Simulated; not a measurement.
# Quasiparticle gap of PtSe2/PtSe2 (1T bilayer), part 2 of 2

Wanted: the gap of PtSe2/PtSe2 (1T bilayer) with a many-body correction, and the time that it takes.

PBE, then G0W0 on it, plane waves, PAW. Known limits of the many-body steps: finite bands, screening cutoff and k mesh; no spin-orbit coupling in G0W0; no spin polarisation.

So far. Step 2 (Relaxing the structure): The program's warnings for this run: band table not solved further. Step 3 (The PBE band structure): Over mesh and path the gap is 0.658 eV, from k = (0.067, 0.067, 0.000) to k = (0.250, 0.000, 0.000). The least direct gap found is 1.103 eV, at k = (0.200, 0.000, 0.000). On the 6×6×1 mesh alone the same run gives 0.952 eV, so that mesh misses an edge of PBE: 0.952 − 0.658 = +0.294 eV. The program's warnings for this run: xc potential rough in thin density.

In doubt: masses and optical values from hybrid runs of this build are listed as unsure (in some of the runs), which bears on the screening that GW takes from such a start.

## Step 4: The quasiparticle correction

G0W0 replaces the xc potential by a self-energy built once from the orbitals of the start. Levels are corrected in the window of bands that the input names, at points of the mesh.

This step: G0W0 on PBE, plane waves, PAW; PAW set soft_1.

input.yaml reads:

```yaml
crystal:
  lattice:
    - [3.7096870707, 0.0, 0.0]
    - [-1.8548435354, 3.2126832433, 0.0]
    - [0.0, 0.0, 39.6]
  atoms:
    - { symbol: Pt, position: [0.0, 0.0, 0.4298689117] }
    - { symbol: Se, position: [0.3333333333, 0.6666666667, 0.4631409329] }
    - { symbol: Se, position: [0.6666666667, 0.3333333333, 0.3963767553] }
    - { symbol: Pt, position: [0.3333333333, 0.6666666667, 0.5701310883] }
    - { symbol: Se, position: [0.6666666667, 0.3333333333, 0.6036232447] }
    - { symbol: Se, position: [0.0, 0.0, 0.5368590671] }
  periodic: [true, true, false]
kpoints:
  mp_grid: { grid: [6, 6, 1] }
hamiltonian:
  xc: pbe
  pseudopotentials: { kind: paw, paw: { folder: soft_1 } }
scf:
  occupations: { method: fixed }
  convergence: { dr2_threshold: 1.0e-10 }
gw:
  n_empty_bands: 766
  ecut_chi: 80.0
  qp_bands: [v2, c2]
  qp_kpoints: band_edges
  screening: { model: contour_deformation }
```

On the command line:

```bash
dft run input.yaml --threads 3 --pin off --max-ram 92160MiB --backend cuda --events-out ev --progress --plain --runs-dir out --devices 1 --max-vram 13GiB
```

Numbers of over 12 decimals in the logs are rounded to 6 here.

Log:

```text
GPUs: using 1 of 1 available (devices: 1).
[...]
GPU FFT provider: cuFFT
GPU libraries: cuBLAS 13.8.2, cuFFT 12.4.0, cuSOLVER 12.3.4
Crystal: 6 atoms, lattice volume = 471.955 Å³
Basis set: ecut = 420 eV, 9289 PW (Γ)
Bands: 60, of which v1, the nominal top of the filled ones, is band 50 counted from 1 (49 counted from 0)
Symmetry: 12 space group operations
[...]
k-points: 7 of 36
[...]
GPU buffer pool allocated for 168750 grid points (all kernels)
[...]
SCF iter   1: F=—  HF=-46929.656713 eV  |F-HF|=—  |Δ(HF+E_count)|=         —  Δρ=4.13e-2  dr2=8.82e0  ethr=3.10e-3  ⟨swp⟩=6.6  Hψ=1657  notcnv=0  defer=50
[...]
SCF iter  15: F=-46928.062055 eV  HF=-46928.062055 eV  |F-HF|=2.33e-10  |Δ(HF+E_count)|=  2.04e-10  Δρ=3.29e-8  dr2=8.37e-12  ethr=1.00e-12  ⟨swp⟩=3.3  Hψ=915  notcnv=0
SCF 1 converged in 15 iterations: F = -46928.062055 eV  dr2 = 8.37e-12
[...]
the band table was solved once the SCF had ended and its energy, with any forces and stress, was formed, with the checks that follow a solve (2126 applications of the Hamiltonian). They found nothing against the state; the energy, forces and stress were not computed again (output.eigenvalues in the input reference)
[...]
G₀W₀ screening: q 1/7
[... further progress lines ...]
SCF converged after 15 iterations
Free energy (F): -46928.062055 eV
[...]
Internal energy: -46928.062055 eV  (E = F + TS)
E sigma→0 (E₀):  -46928.062055 eV
Fermi energy:    -5.232914 eV
[...]
--- Band table (eV; the first three rows and the last of 7) ---
  k-point 0: bands = [... 46 lower, -5.7698, -5.6286, -5.6286, -5.5010, -2.7964, -2.7964, -2.6677, -2.6677, ... 6 higher]
  k-point 1: bands = [... 46 lower, -5.8688, -5.8480, -5.6819, -5.2329, -4.0935, -3.7965, -3.1564, -2.9429, ... 6 higher]
  k-point 2: bands = [... 46 lower, -6.6056, -6.4912, -6.4476, -6.0828, -4.1531, -3.4443, -3.2586, -2.9465, ... 6 higher]
  k-point 6: bands = [... 46 lower, -6.7204, -6.6168, -6.6156, -6.6156, -4.2807, -3.9190, -3.9190, -3.5488, ... 6 higher]
  ° read free of the cell's end (the report's vacuum.weakly_bound_levels)
--- G₀W₀: contour deformation, 7 samples at zero and on the imaginary axis and 1 off it, 36 q-points, 766 empty bands' worth ---
  eigenvalues of the whole cell's RPA ε∞ on this k-mesh (on a slab, of 1 + 4πα/V) = 1.2476, 6.2713, 6.2713; static W/v taken at q = 0 is 0.332492
  bands read: the sum over 816 bands ends inside a degenerate multiplet in 1 slot, whose members it reads at an even weight; the widest, k=6: bands 816 to 817 (counted from 1) at 1/2 each
  gw.qp_kpoints: band_edges: 6 of 7 stored k-points solved, in 1 pass; an edge of the gap read off the rows below is read off those points alone
    valence top: of the k-points left out ik 3 came nearest to being solved in a further pass, in band 50 (counted from 1, as in the quasiparticle table): it holds the edge there only if its correction is more favourable than any solved in that band by at least 1.672 eV; those differ by 0.070 eV
    conduction bottom: of the k-points left out ik 3 came nearest to being solved in a further pass, in band 51 (counted from 1, as in the quasiparticle table): it holds the edge there only if its correction is more favourable than any solved in that band by at least 0.745 eV; those differ by 0.081 eV
    ik  band        ε_KS         Σx   Σc(E_QP)       V_xc       Z   E_QP_lin       E_QP  E_QP is
     0    49     -5.6286   -17.7049     1.2793   -16.1500  0.7156    -5.9072    -5.9042  root
     0    50     -5.5010   -16.6512     1.0757   -15.3023  0.7141    -5.7770    -5.7742  root
     0    51     -2.7964   -17.0244    -3.0093   -20.4501  0.6843    -2.3687    -2.3800  root
     0    52     -2.7964   -17.0244    -3.0093   -20.4501  0.6843    -2.3687    -2.3800  root
     1    49     -5.6819   -19.4843     1.6860   -17.5244  0.7154    -5.9587    -5.9557  root
     1    50     -5.2329   -19.1819     1.3888   -17.5645  0.7174    -5.4633    -5.4615  root
     1    51     -4.0935   -16.1874    -2.5477   -19.0862  0.7243    -3.7378    -3.7425  root
     1    52     -3.7965   -16.2349    -2.6841   -19.2863  0.7163    -3.4230    -3.4294  root
     2    49     -6.4476   -21.1955     2.3755   -18.5267  0.7004    -6.7440    -6.7409  root
     2    50     -6.0828   -20.1435     2.1619   -17.6827  0.7022    -6.3857    -6.3817  root
     2    51     -4.1531   -16.9348    -2.6304   -19.9506  0.7195    -3.7620    -3.7677  root
     2    52     -3.4443   -16.2242    -3.0112   -19.6220  0.6951    -3.0520    -3.0578  root
     4    49     -5.8466   -18.7479     1.7927   -16.6408  0.7074    -6.1655    -6.1609  root
     4    50     -5.6248   -20.5140     1.8999   -18.3565  0.7132    -5.8850    -5.8824  root
     4    51     -4.1637   -15.3694    -2.6926   -18.3977  0.7220    -3.8237    -3.8280  root
     4    52     -3.9980   -16.6094    -2.8097   -19.8293  0.7176    -3.5810    -3.5880  root
     5    49     -6.3687   -22.6410     2.7468   -19.6054  0.6969    -6.6616    -6.6575  root
     5    50     -6.2618   -22.0377     2.5905   -19.1533  0.7014    -6.5600    -6.5556  root
     5    51     -4.1915   -15.7516    -2.6828   -18.7761  0.7206    -3.8453    -3.8498  root
     5    52     -3.6854   -16.2316    -3.0695   -19.7088  0.7068    -3.2671    -3.2776  root
     6    49     -6.6156   -24.8684     3.3359   -21.2609  0.6921    -6.8910    -6.8872  root
     6    50     -6.6156   -24.8684     3.3359   -21.2609  0.6921    -6.8910    -6.8872  root
     6    51     -4.2807   -15.3498    -2.8341   -18.5200  0.7210    -3.9405    -3.9447  root
     6    52     -3.9190   -15.9326    -3.0032   -19.3334  0.7118    -3.5141    -3.5214  root
```

Elapsed: 53 s, on 1 × NVIDIA H100 80GB HBM3 (shared by 6 runs) with 3 threads of AMD EPYC 7R13 (Zen 3), shared host; peak memory 2.8 GiB; 81 s of CPU time.

This step gave:

* bands summed: 816
* plane waves in the screening matrix: 795
* q-points in the mesh: 36
* G0W0 gap over the corrected points: 1.517 eV
* k of the valence top: 0, 0.1667, 0
* k of the conduction bottom: 0.3333, 0.3333, 0
* starting gap on the mesh: 0.9522 eV
* Z at the valence top: 0.7174
* Z at the conduction bottom: 0.7210
* least direct G0W0 gap over the corrected points: 1.719 eV

Over 6 of 7 irreducible mesh points the G0W0 gap is 1.517 eV, from k = (0.000, 0.167, 0.000) to k = (0.333, 0.333, 0.000). The PBE gap of this run on the mesh is 0.952 eV. The two states that bound the G0W0 gap lie that far apart at the start, so the correction of the gap is 1.517 − 0.952 = +0.565 eV.

Labels follow the order of the start: v1 is the top filled band, c1 the lowest empty one; levels that stay degenerate share a row, the window can cut a multiplet, doubted levels are not marked in this list, bands outside the window were not corrected, and the list may be a part of the corrected levels. The levels before and after the correction (eV, zero at the valence-band top of each column):

|  | conduction bottom | valence top |
| --- | --- | --- |
| Kohn-Sham | 0.95 | 0.00 |
| G0W0 | 1.52 | 0.00 |

|  | level | occupation | energy (eV) |
| --- | --- | --- | --- |
| Kohn-Sham | (0 0.167 0) v2 | 2 | -0.449 |
| Kohn-Sham | (0 0.167 0) v1 | 2 | 0.000 |
| Kohn-Sham | (0 0.167 0) c1 | 0 | 1.139 |
| Kohn-Sham | (0 0.167 0) c2 | 0 | 1.436 |
| Kohn-Sham | (0.333 0.333 0) v2-v1 | 2 | -1.383 |
| Kohn-Sham | (0.333 0.333 0) c1 | 0 | 0.952 |
| Kohn-Sham | (0.333 0.333 0) c2 | 0 | 1.314 |
| G0W0 | (0 0.167 0) v2 | 2 | -0.494 |
| G0W0 | (0 0.167 0) v1 | 2 | 0.000 |
| G0W0 | (0 0.167 0) c1 | 0 | 1.719 |
| G0W0 | (0 0.167 0) c2 | 0 | 2.032 |
| G0W0 | (0.333 0.333 0) v2-v1 | 2 | -1.426 |
| G0W0 | (0.333 0.333 0) c1 | 0 | 1.517 |
| G0W0 | (0.333 0.333 0) c2 | 0 | 1.940 |

The parts of the quasiparticle energy for the two states that bound the G0W0 gap, in eV on the run's own scale (QP = start + Σx + Σc − Vxc, with Σc at the quasiparticle energy):

| edge | k | band | start | Σx | Σc | Vxc | Z | QP |
| --- | --- | --- | --- | --- | --- | --- | --- | --- |
| valence top | (0.000, 0.167, 0.000) | 50 | −5.233 | −19.182 | 1.389 | −17.564 | 0.717 | −5.462 |
| conduction bottom | (0.333, 0.333, 0.000) | 51 | −4.281 | −15.350 | −2.834 | −18.520 | 0.721 | −3.945 |

## Step 5: Spin-orbit coupling in PBE

This run has two-component orbitals with spin-orbit coupling.

This step: DFT, PBE with spin-orbit coupling, plane waves, PAW; PAW set soft_1.

Edit input.yaml of step 4 so:

```diff
@@ -15,13 +15,23 @@
   mp_grid: { grid: [6, 6, 1] }
+  band_path:
+    path:
+      - [0.0, 0.0, 0.0]
+      - [0.5, 0.0, 0.0]
+      - [0.3333333333, 0.3333333333, 0.0]
+      - [0.0666666667, 0.0666666667, 0.0]
+      - [0.25, 0.0, 0.0]
+      - [0.2, 0.0, 0.0]
+    npoints: 1
 hamiltonian:
   xc: pbe
-  pseudopotentials: { kind: paw, paw: { folder: soft_1 } }
+  pseudopotentials: { kind: paw_fr, paw: { folder: soft_1 } }
 scf:
-  occupations: { method: fixed }
-  convergence: { dr2_threshold: 1.0e-10 }
-gw:
-  n_empty_bands: 766
-  ecut_chi: 80.0
-  qp_bands: [v2, c2]
-  qp_kpoints: band_edges
-  screening: { model: contour_deformation }
+  occupations: { method: fermi_dirac, width: 0.02 }
+  n_extra_bands: 12
+magnetization:
+  noncollinear: true
+  spin_orbit: true
+output:
+  eigenvalues: true
+  forces: true
+  stress: true
```

Log:

```text
[...]
GPUs: using 1 of 1 available (devices: 1).
[...]
non-collinear run that drives no moment, with spin-orbit: no starting moment large enough to seed its density (crystal.atoms[].spin), no starting occupations that ask for one, no magnetisation constraint and no magnetic field, so the semilocal B_xc is pinned to zero
[...]
GPU FFT provider: cuFFT
GPU libraries: cuBLAS 13.8.2, cuFFT 12.4.0, cuSOLVER 12.3.4
Crystal: 6 atoms, lattice volume = 471.955 Å³
Basis set: ecut = 420 eV, 9289 PW (Γ), exchange–correlation on 50×50×540 points (8 copies of the dense FFT grid, shifted against one another)
Bands: 112, of which v1, the nominal top of the filled ones, is band 100 counted from 1 (99 counted from 0)
Symmetry: 12 space group operations + 12 with time reversal
[...]
k-points: 7 of 36
Projection manifold: j_resolved (fully-relativistic pseudo-atomic orbitals)
[...]
GPU buffer pool allocated for 168750 grid points (all kernels)
[...]
SCF iter   1: F=—  HF=-46999.885929 eV  |F-HF|=—  |Δ(HF+E_count)|=         —  Δρ=4.30e-2  dr2=1.01e1  dr2_m=0.00e0 (ungated)  ethr=3.10e-3  |M|=0.00e0 ∫|m|=0.00e0 μB  |m|>n=0.0e0 m-floor=0.0e0 τ_xc=0.0e0  β_m=0.30  ⟨swp⟩=14.3  Hψ=2555  notcnv=0
[...]
spin=Noncollinear: Resta preconditioning applied to the charge; magnetization (m_x, m_y, m_z) channels mix plain (no charge-response kernel on spin).
[...]
Absolute magnetization: 0.0000 μB (∫|m|)
  site 0: m = (+0.0000, +0.0000, +0.0000) μB, |m| = 0.0000 μB  (R = 1.04 Å)
  site 1: m = (+0.0000, +0.0000, +0.0000) μB, |m| = 0.0000 μB  (R = 1.04 Å)
  site 2: m = (+0.0000, +0.0000, +0.0000) μB, |m| = 0.0000 μB  (R = 1.04 Å)
  site 3: m = (+0.0000, +0.0000, +0.0000) μB, |m| = 0.0000 μB  (R = 1.04 Å)
  site 4: m = (+0.0000, +0.0000, +0.0000) μB, |m| = 0.0000 μB  (R = 1.04 Å)
  site 5: m = (+0.0000, +0.0000, +0.0000) μB, |m| = 0.0000 μB  (R = 1.04 Å)
Free energy (F): -46998.038325 eV
[...]
Internal energy: -46998.038325 eV  (E = F + TS)
E sigma→0 (E₀):  -46998.038325 eV
Fermi energy:    -4.710722 eV
[...]
--- Forces (eV/Å), atoms counted from 1 ---
  atom   1  Pt    -0.00000000    -0.00000000    -0.08753988
  atom   2  Se     0.00000000     0.00000000    -0.02608647
  atom   3  Se    -0.00000000    -0.00000000    -0.11957669
  atom   4  Pt     0.00000000     0.00000000     0.08753988
  atom   5  Se     0.00000000     0.00000000     0.11957669
  atom   6  Se    -0.00000000     0.00000000     0.02608647
  max |Σ_I F_I| component: 3.12e-17 eV/Å
--- 2D stress c σ (N/m, compression-positive) ---
        3.069398      -0.000000       0.000000
        0.000000       3.069398       0.000000
        0.000000       0.000000       0.000000
  P = ½ c Tr σ = 3.0694 N/m
--- Band table (eV; the first three rows and the last of 7) ---
  k-point 0: bands = [... 96 lower, -5.4265, -5.4265, -5.3981, -5.3981, -2.8170, -2.8170, -2.7796, -2.7796, ... 8 higher]
  k-point 1: bands = [... 96 lower, -5.5996, -5.5996, -5.1756, -5.1756, -4.0859, -4.0859, -3.7948, -3.7948, ... 8 higher]
  k-point 2: bands = [... 96 lower, -6.2814, -6.2814, -5.9809, -5.9809, -4.1275, -4.1275, -3.4367, -3.4367, ... 8 higher]
  k-point 6: bands = [... 96 lower, -6.5399, -6.5399, -6.5145, -6.5145, -4.2658, -4.2658, -3.9125, -3.9125, ... 8 higher]
[key lines of the parts left out:]
SCF converged after 10 iterations
Magnetization: |M| = 0.0000 μB,  M = (+0.0000, +0.0000, +0.0000) μB
```

It took 9.6 s on 1 × NVIDIA H100 80GB HBM3 (shared by 6 runs) with 3 threads; peak memory 1.3 GiB; 15 s of CPU time.

Numbers from this step:

- gap: 0.6406 eV
- valence top at: k = (0.067, 0.067, 0.000)
- conduction bottom at: k = (0.250, 0.000, 0.000)
- least direct gap: 1.034 eV
- cell height: 39.6 Å
- thickness between outer atoms: 8.207 Å
- ionisation potential (top face): 5.090 eV
- electron affinity (top face): 4.450 eV

Over mesh and listed points the gap is 0.641 eV, from k = (0.067, 0.067, 0.000) to k = (0.250, 0.000, 0.000). The least direct gap found is 1.034 eV, at k = (0.200, 0.000, 0.000). On the 6×6×1 mesh alone the same run gives 0.910 eV, so that mesh misses an edge of PBE+SOC: 0.910 − 0.641 = +0.269 eV. PBE+SOC against PBE: 0.641 − 0.658 = −0.017 eV, with the same mesh, set of files (read in its fully relativistic form for the spin-orbit run) and cutoff, and both edges at the same k points. The spin-orbit run sees mesh and listed points alone, so its gap is an upper bound: the coupling can move an edge off these points, and the change over the zone, its sign included where it is small, is not known.

## Step 6: The runs together

Each gap is the least one over the points named; times are wall times on shared hosts, not benchmarks. A G0W0 time includes the run's own self-consistent start. Runs with listed points see these and the mesh alone, so an edge that moves elsewhere is missed. Rows marked * are further runs, not shown as steps, whose inputs differ from the G0W0 step on the same start in the columns given; solver thresholds can differ too.

| level | mesh | files, cutoff | bands summed, screening | points | gap (eV) | valence top | conduction bottom | least direct gap (eV) | time |
| --- | --- | --- | --- | --- | --- | --- | --- | --- | --- |
| PBE | 6×6×1 | soft_1 PAW, 420 eV | - | mesh and path | 0.658 | (0.067, 0.067, 0.000) | (0.250, 0.000, 0.000) | 1.103 | 6 s |
| PBE+SOC | 6×6×1 | soft_1 PAW, 420 eV | - | mesh and listed points | 0.641 | (0.067, 0.067, 0.000) | (0.250, 0.000, 0.000) | 1.034 | 9.6 s |
| G0W0@PBE* | 6×6×1 | soft_1 PAW, 420 eV | 362, 44 eV | 6 of 7 irreducible mesh points | 1.439 | (0.000, 0.167, 0.000) | (0.333, 0.333, 0.000) | 1.650 | 30 s |
| G0W0@PBE | 6×6×1 | soft_1 PAW, 420 eV | 816, 80 eV | 6 of 7 irreducible mesh points | 1.517 | (0.000, 0.167, 0.000) | (0.333, 0.333, 0.000) | 1.719 | 53 s |

## Step 7: Summary of results

| Property | Result |
| --- | --- |
| PBE gap over mesh and path | 0.658 eV, from k = (0.067, 0.067, 0.000) to k = (0.250, 0.000, 0.000) |
| G0W0@PBE gap over 6 of 7 irreducible mesh points | 1.517 eV, from k = (0.000, 0.167, 0.000) to k = (0.333, 0.333, 0.000) |
| PBE+SOC gap over mesh and listed points | 0.641 eV |
| GW settings | 6×6×1 mesh, 766 empty bands, screening to 80 eV, PAW set soft_1 files |
| known limits | finite bands, screening cutoff and k mesh; no spin-orbit coupling in G0W0; no spin polarisation |

**Reading.** Over 6 of 7 irreducible mesh points the G0W0 gap is 1.517 eV, from k = (0.000, 0.167, 0.000) to k = (0.333, 0.333, 0.000). The PBE gap of this run on the mesh is 0.952 eV. The two states that bound the G0W0 gap lie that far apart at the start, so the correction of the gap is 1.517 − 0.952 = +0.565 eV. The valence state moves by −5.462 − (−5.233) = −0.229 eV and the conduction state by −3.945 − (−4.281) = +0.336 eV, on the run's own scale; with 362 bands the edge states move by +0.086 and +0.573 eV, so the split between the edges depends on the bands and cutoff. Over mesh and path, PBE puts the valence top at k = (0.067, 0.067, 0.000) and conduction bottom at k = (0.250, 0.000, 0.000), where no G0W0 correction was computed. The G0W0 gap over the whole zone is therefore not known from this run; at its settings it can only be equal to or under the 1.517 eV found, and no correction is carried over from another point. For the start itself the gap is 0.658 eV over mesh and path and 0.952 eV on the mesh of the G0W0 run. From 362 bands and 44 eV to 816 bands and 80 eV the gap moves by 1.517 − 1.439 = +0.078 eV; bands and screening cutoff rise together, so their parts are not told apart. Two runs can't test a law of convergence, so the limit is not known. G0W0 on other starts in this series, not shown as steps and not all at these settings: 1.822 eV on HSE06 (6×6×1, soft_1 PAW, 406 bands, 48 eV). PBE+SOC against PBE: 0.641 − 0.658 = −0.017 eV, with the same mesh, set of files (read in its fully relativistic form for the spin-orbit run) and cutoff, and both edges at the same k points. The spin-orbit run sees mesh and listed points alone, so its gap is an upper bound: the coupling can move an edge off these points, and the change over the zone, its sign included where it is small, is not known. What spin-orbit coupling does to the G0W0 levels was not computed, so no sum with the G0W0 gap is formed. The G0W0 runs are scalar-relativistic. The runs have no spin polarisation, and the cell holds Pt; whether a magnetic state lies lower is not shown here. Where d states form a band edge, one-shot GW is known to depend on its start; the orbital character of the edges was not analysed here. No pair of G0W0 runs that differ in the mesh alone is shown (6×6×1 is a supercell whose nearest images lie 22 Å apart), so the error from the mesh is not known here. G0W0 is shown with one set of atomic data (soft_1 PAW), so the error from the files is not known here.

[Paths, hosts, dates, memory and timing lines, banners, echoed tables and standing remarks are left out of the program output.]

[Logs are printed without paths, hosts, clocks, repeated set-up lines and the standing remarks that a program may print on its own settings, such as how far it seeks lower states.]

[Runs of the session that timed out or met a known fault of the program may be left out.]

[Cells called generated may have been cut or substituted from an entry of the Crystallography Open Database or the Materials Project.]

[Hosts, paths, dates, database ids (printed as entryN), source tags and the programs' standing remarks are cut or masked in the printed files.]
